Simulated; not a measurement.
Entries from a set of simulations; values are calculated unless marked as measured.

```
! title: Lattice dynamics of LiSc3 (built on the sites of a database entry of LiAl3)
! method: DFT PBEsol, scalar-relativistic, plane waves, PAW
! program: unnamed code
! settings of one run: cutoff 420 eV, 12×12×12 k-mesh, 4×4×4 q-mesh, Methfessel-Paxton occupations, smearing width 0.2 eV, PAW set soft 2
! cost: 2 runs, 29 min in all on 4 threads of Arm Neoverse V2, shared host (the runs of this entry)
! notes: The structure was built from a prototype and need not be the compound’s stable phase. The program’s warnings: vibrations at or below zero. With no gap, or one that is small against the smearing, the frequencies hang on the k mesh and the smearing, most of all near Kohn anomalies. The starting cell was built on a prototype and not taken from a measurement, so the phase need not exist. These are harmonic frequencies at zero temperature: anharmonic shifts, linewidths and thermal expansion are left out.
! space group (within 0.01 Å): Pm-3m
! volume per atom: 22.4 Å³
! electronic character: no gap on this mesh
! highest optical mode at the zone centre (no LO-TO term): 320 cm⁻¹
! lowest optical zone-centre mode: 133 cm⁻¹
! lowest mode on the q mesh (acoustic modes at Γ apart): -127 cm⁻¹
! highest frequency on the path or at a solved wavevector: 320 cm⁻¹
! imaginary modes on the 4×4×4 q mesh: yes
CELL_PARAMETERS angstrom
4.47553 0.00000 0.00000
0.00000 4.47553 0.00000
0.00000 0.00000 4.47553
ATOMIC_POSITIONS crystal
Li 0.00000 0.00000 0.00000
Sc 0.50000 0.50000 0.00000
Sc 0.50000 0.00000 0.50000
Sc 0.00000 0.50000 0.50000
```

[Logs are printed without paths, hosts, clocks, repeated set-up lines and the standing remarks that a program may print on its own settings, such as how far it seeks lower states.]

[Hosts, paths, dates, database ids (printed as entryN), source tags and the programs' standing remarks are cut or masked in the printed files.]
